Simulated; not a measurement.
# The puckered GeS bilayer (AB) under a gate, part 3 of 4

Wanted: Fermi level and gate voltage of the puckered GeS bilayer (AB) as it is charged.

Plane-wave DFT, PBE-D3(BJ), built-in PAW.

So far. Step 6 (Gated layer, added electrons 6×10¹³ per cm², start …): Against the uncharged case this takes +4.81 V.

## (7) Gated layer, added electrons 10×10¹³ per cm², start atoms

input.yaml reads:

```yaml
crystal:
  lattice:
    - [4.2950405118, 0.0, 0.0]
    - [0.0, 3.6931385888, 0.0]
    - [0.0, 0.0, 45.8677826762]
  atoms:
    - { symbol: Ge, position: [0.0584105819, 0.0, 0.4131440173] }
    - { symbol: S, position: [0.4382972703, 0.5, 0.4181388655] }
    - { symbol: S, position: [0.9409356004, 0.0, 0.4646178516] }
    - { symbol: Ge, position: [0.5623565474, 0.5, 0.4699331115] }
    - { symbol: Ge, position: [0.0623565474, 0.5, 0.5300668885] }
    - { symbol: S, position: [0.4409356004, 0.0, 0.5353821484] }
    - { symbol: S, position: [0.9382972703, 0.5, 0.5818611345] }
    - { symbol: Ge, position: [0.5584105819, 0.0, 0.5868559827] }
  periodic: [true, true, false]
  symmetry: { detect: true }
total_charge: -0.158622
kpoints:
  mp_grid: { grid: [32, 40, 1] }
hamiltonian:
  xc: pbe
  dispersion: d3bj
scf:
  occupations: { method: fermi_dirac, width: 0.02585 }
  convergence: { dr2_threshold: 1.0e-10 }
output:
  forces: true
  eigenvalues: true
  write_potential: true
  write_density: true
  volumetric_format: npy
external_charges:
  - { charge: 0, barrier: 10, axis: 3, height: 30.418, sigma: 0.25 }
  - { charge: 0.158622, axis: 3, height: 31.918, sigma: 0.5 }
```

Launch:

```bash
> dft run input.yaml --threads 4 --pin off --max-ram 16384MiB --backend cpu --events-out ev --progress --plain --runs-dir out
```

Numbers of over 12 decimals in the logs are rounded to 6 here.

The program printed:

```text
[...]
Crystal: 8 atoms, lattice volume = 727.563 Å³
Basis set: ecut = 420 eV, 14255 PW (Γ), exchange–correlation on 60×50×640 points (8 copies of the dense FFT grid, shifted against one another)
Bands: 49, of which v1, the nominal top of the filled ones, is band 40 counted from 1 (39 counted from 0)
Symmetry: 2 space group operations
k-points: 357 of 1280 (time reversal used)
[...]
--- Band table (eV; the first three rows and the last of 357) ---
  k-point 0: bands = [... 36 lower, -3.2820, -3.2452, -2.1797, -1.6898, -0.5247, 0.7584, 0.9311, 1.2183, ... 5 higher]
  k-point 1: bands = [... 36 lower, -3.3301, -3.2002, -2.1800, -1.6928, -0.5200, 0.7623, 0.9584, 1.2446, ... 5 higher]
  k-point 2: bands = [... 36 lower, -3.3934, -3.1437, -2.1815, -1.7021, -0.5058, 0.7737, 1.0381, 1.3207, ... 5 higher]
  k-point 356: bands = [... 36 lower, -3.3823, -3.3073, -3.0431, -3.0323, 1.3555, 1.4041, 1.6362, 1.8273, ... 5 higher]
[key lines of the parts left out:]
SCF converged after 14 iterations
Free energy (F): -20792.364825 eV
Fermi energy:    -0.312336 eV
```

The job ended after 3.4 min (4 threads of Intel Xeon Platinum 8559C (Emerald Rapids), shared host; peak memory 7 GiB; 14 min of CPU time).

Running mean over a fixed 2.7 Å (it still follows the layers) of the planar mean; beyond a gate it holds the 10 eV model barrier. Table of electron's electrostatic potential energy less the Fermi level by z:

```
z (Å)  electron's electrostatic potential energy less the Fermi level (eV)
    4                                                                 3.72
    5                                                                 3.72
    6                                                                 3.72
    7                                                                 3.72
    8                                                                 3.72
    9                                                                 3.72
   10                                                                 3.72
   11                                                                 3.72
   12                                                                 3.72
   13                                                                 3.72
   14                                                                 3.72
   15                                                                 3.72
   16                                                                 3.67
   17                                                                 2.80
   18                                                                -1.77
   19                                                                -4.21
   20                                                                -5.93
   21                                                                -5.01
   22                                                                -3.99
   23                                                                -2.91
   24                                                                -4.27
   25                                                                -5.52
   26                                                                -6.04
   27                                                                -4.51
   28                                                                -1.97
   29                                                                 1.50
   30                                                                 3.75
   31                                                                 5.84
   32                                                                 7.43
   33                                                                 7.00
   34                                                                 6.91
   35                                                                 6.90
   36                                                                 6.90
   37                                                                 6.90
   38                                                                 6.90
   39                                                                 6.90
   40                                                                 6.90
   41                                                                 6.90
   42                                                                 6.90
```

Against the uncharged case this takes +7.25 V.

## (8) Gated layer, added electrons -1×10¹³ per cm², start atoms

input.yaml, as its differences from that of step 7:

```diff
@@ -16,3 +16,3 @@
   symmetry: { detect: true }
-total_charge: -0.158622
+total_charge: 0.015862
 kpoints:
@@ -33,2 +33,2 @@
   - { charge: 0, barrier: 10, axis: 3, height: 30.418, sigma: 0.25 }
-  - { charge: 0.158622, axis: 3, height: 31.918, sigma: 0.5 }
+  - { charge: -0.015862, axis: 3, height: 31.918, sigma: 0.5 }
```

The program printed:

```text
[...]
Crystal: 8 atoms, lattice volume = 727.563 Å³
Basis set: ecut = 420 eV, 14255 PW (Γ), exchange–correlation on 60×50×640 points (8 copies of the dense FFT grid, shifted against one another)
Bands: 48, of which v1, the nominal top of the filled ones, is band 40 counted from 1 (39 counted from 0)
Symmetry: 2 space group operations
k-points: 357 of 1280 (time reversal used)
[...]
--- Band table (eV; the first three rows and the last of 357) ---
  k-point 0: bands = [... 36 lower, -6.8684, -6.7909, -5.6180, -5.2359, -3.7874, -2.5842, -2.4287, -2.3858, ... 4 higher]
  k-point 1: bands = [... 36 lower, -6.9097, -6.7549, -5.6179, -5.2392, -3.7832, -2.5763, -2.4043, -2.3606, ... 4 higher]
  k-point 2: bands = [... 36 lower, -6.9268, -6.7002, -5.6181, -5.2498, -3.7703, -2.5585, -2.3306, -2.2843, ... 4 higher]
  k-point 356: bands = [... 36 lower, -6.7105, -6.6812, -6.6664, -6.6455, -1.9718, -1.9428, -1.8296, -1.7686, ... 4 higher]
[key lines of the parts left out:]
SCF converged after 13 iterations
Free energy (F): -20792.233544 eV
Fermi energy:    -5.230008 eV
```

Elapsed: 3.2 min, on 4 threads; peak memory 6.9 GiB; 13 min of CPU time.

Against the uncharged case this takes -1.43 V.

## (9) Gated layer, added electrons -3×10¹³ per cm², start atoms

input.yaml, as its differences from that of step 8:

```diff
@@ -16,3 +16,3 @@
   symmetry: { detect: true }
-total_charge: 0.015862
+total_charge: 0.047587
 kpoints:
@@ -33,2 +33,2 @@
   - { charge: 0, barrier: 10, axis: 3, height: 30.418, sigma: 0.25 }
-  - { charge: -0.015862, axis: 3, height: 31.918, sigma: 0.5 }
+  - { charge: -0.047587, axis: 3, height: 31.918, sigma: 0.5 }
```

The program printed:

```text
[...]
Crystal: 8 atoms, lattice volume = 727.563 Å³
Basis set: ecut = 420 eV, 14255 PW (Γ), exchange–correlation on 60×50×640 points (8 copies of the dense FFT grid, shifted against one another)
Bands: 48, of which v1, the nominal top of the filled ones, is band 40 counted from 1 (39 counted from 0)
Symmetry: 2 space group operations
k-points: 357 of 1280 (time reversal used)
[...]
--- Band table (eV; the first three rows and the last of 357) ---
  k-point 0: bands = [... 36 lower, -7.5661, -7.4824, -6.3245, -5.9329, -4.4684, -3.2707, -3.1468, -3.0584, ... 4 higher]
  k-point 1: bands = [... 36 lower, -7.6058, -7.4476, -6.3244, -5.9362, -4.4642, -3.2603, -3.1236, -3.0346, ... 4 higher]
  k-point 2: bands = [... 36 lower, -7.6351, -7.3930, -6.3245, -5.9467, -4.4514, -3.2383, -3.0519, -2.9615, ... 4 higher]
  k-point 356: bands = [... 36 lower, -7.4380, -7.4062, -7.3323, -7.3224, -2.6912, -2.6228, -2.5552, -2.4075, ... 4 higher]
[key lines of the parts left out:]
SCF converged after 12 iterations
Free energy (F): -20792.036293 eV
Fermi energy:    -5.965493 eV
```

Run time: 3.1 min. Hardware: 4 threads; peak memory 6.9 GiB.

Against the uncharged case this takes -2.90 V.

## (10) Gated layer, added electrons -6×10¹³ per cm²

input.yaml, the sections that differ from step 9:

```yaml
total_charge: 0.095173
kpoints:
  mp_grid: { grid: [32, 40, 1] }
  band_path:
    path:
      - [0, 0, 0]
      - [0.5, 0, 0]
      - [0.5, 0.5, 0]
      - [0, 0, 0]
      - [0, 0.5, 0]
      - [0.5, 0.5, 0]
    npoints: 16
output:
  forces: true
  eigenvalues: true
  dos: { projected: true, e_range: [-3, 3], de: 0.01 }
  write_potential: true
  write_density: true
  volumetric_format: npy
  elf: true
external_charges:
  - { charge: 0, barrier: 10, axis: 3, height: 30.418, sigma: 0.25 }
  - { charge: -0.095173, axis: 3, height: 31.918, sigma: 0.5 }
# crystal, hamiltonian, scf: as in step 9
```

The program printed:

```text
[...]
Crystal: 8 atoms, lattice volume = 727.563 Å³
Basis set: ecut = 420 eV, 14255 PW (Γ), exchange–correlation on 60×50×640 points (8 copies of the dense FFT grid, shifted against one another)
Bands: 48, of which v1, the nominal top of the filled ones, is band 40 counted from 1 (39 counted from 0)
Symmetry: 2 space group operations
k-points: 357 of 1280 (time reversal used)
[...]
--- Band table (eV; the first three rows and the last of 357) ---
  k-point 0: bands = [... 36 lower, -8.6236, -8.5302, -7.3957, -6.9874, -5.5071, -4.3232, -4.2185, -4.0880, ... 4 higher]
  k-point 1: bands = [... 36 lower, -8.6611, -8.4970, -7.3955, -6.9907, -5.5029, -4.3083, -4.1981, -4.0665, ... 4 higher]
  k-point 2: bands = [... 36 lower, -8.7070, -8.4426, -7.3957, -7.0010, -5.4903, -4.2769, -4.1322, -3.9984, ... 4 higher]
  k-point 356: bands = [... 36 lower, -8.5270, -8.4927, -8.3596, -8.3544, -3.7734, -3.6626, -3.6428, -3.3918, ... 4 higher]
[key lines of the parts left out:]
SCF converged after 13 iterations
Free energy (F): -20791.659931 eV
Fermi energy:    -7.055090 eV
```

Run time: 3.5 min. Hardware: 4 threads; peak memory 6.9 GiB.

Against the uncharged case this takes -5.08 V.

## (11) Gated layer, added electrons -10×10¹³ per cm²

input.yaml, as its differences from that of step 10:

```diff
@@ -16,3 +16,3 @@
   symmetry: { detect: true }
-total_charge: 0.095173
+total_charge: 0.158622
 kpoints:
@@ -44,2 +44,2 @@
   - { charge: 0, barrier: 10, axis: 3, height: 30.418, sigma: 0.25 }
-  - { charge: -0.095173, axis: 3, height: 31.918, sigma: 0.5 }
+  - { charge: -0.158622, axis: 3, height: 31.918, sigma: 0.5 }
```

The program printed:

```text
[...]
Crystal: 8 atoms, lattice volume = 727.563 Å³
Basis set: ecut = 420 eV, 14255 PW (Γ), exchange–correlation on 60×50×640 points (8 copies of the dense FFT grid, shifted against one another)
Bands: 48, of which v1, the nominal top of the filled ones, is band 40 counted from 1 (39 counted from 0)
Symmetry: 2 space group operations
k-points: 357 of 1280 (time reversal used)
[...]
--- Band table (eV; the first three rows and the last of 357) ---
  k-point 0: bands = [... 36 lower, -10.0521, -9.9452, -8.8406, -8.4095, -6.9168, -5.7592, -5.6519, -5.4826, ... 4 higher]
  k-point 1: bands = [... 36 lower, -10.0872, -9.9139, -8.8405, -8.4126, -6.9127, -5.7391, -5.6343, -5.4641, ... 4 higher]
  k-point 2: bands = [... 36 lower, -10.1438, -9.8599, -8.8406, -8.4227, -6.9001, -5.6930, -5.5775, -5.4035, ... 4 higher]
  k-point 356: bands = [... 36 lower, -9.9868, -9.9501, -9.7668, -9.7430, -5.2279, -5.1016, -5.0729, -4.7349, ... 4 higher]
[key lines of the parts left out:]
SCF converged after 13 iterations
Free energy (F): -20791.007689 eV
Fermi energy:    -8.516321 eV
```

It took 3.7 min on 4 threads; peak memory 6.9 GiB.

Against the uncharged case this takes -8.00 V.

## (12) The series together

This step: plane-wave DFT, PBE-D3(BJ), built-in PAW; charging by gates.

The potential behind each gate is read from every run and counted from the uncharged case.

Voltage on the gate against the layer's Fermi level, from the uncharged case. Table of gate voltage by added electrons:

```csv
added electrons (10¹³ per cm²),gate voltage (V)
-10.00,-8.00
-6.00,-5.08
-3.00,-2.90
-1.00,-1.43
0.00,0
1.00,1.41
3.00,2.82
6.00,4.81
10.00,7.25
```

Charge step over voltage step between neighbouring densities. Total capacitance against added electrons:

```csv
added electrons (10¹³ per cm²),total capacitance (µF/cm²)
-8.00,2.19
-4.50,2.20
-2.00,2.19
-0.50,1.12
0.50,1.13
2.00,2.28
4.50,2.41
8.00,2.63
```

Work function of the face away from the gate. Table of work function of the far face by added electrons:

```csv
added electrons (1e13 /cm²),work function of the far face (eV)
-10.00,4.88
-6.00,4.88
-3.00,4.88
-1.00,4.88
0.00,4.18
1.00,3.52
3.00,3.56
6.00,3.64
10.00,3.72
```

By hand: 10¹³ electrons per cm² are 0.001 e/Å², which by Gauss's law end a field of 0.181 V/Å. At 10×10¹³ holes per cm² the field towards a gate is 1.810 V/Å, which over the 5 Å from the outer atoms would drop 9.05 V; the run needs 8.00 V.

(Part 3 of 4 ends here.)

[Logs are printed without paths, hosts, clocks, repeated set-up lines and the standing remarks that a program may print on its own settings, such as how far it seeks lower states.]

[Hosts, paths, dates, database ids (printed as entryN), source tags and the programs' standing remarks are cut or masked in the printed files.]

[Maps of the electrostatic potential energy from the program leave out the sawtooth potential of an applied field or a dipole correction, so their vacuum need not be flat; planar profiles and work functions include it.]
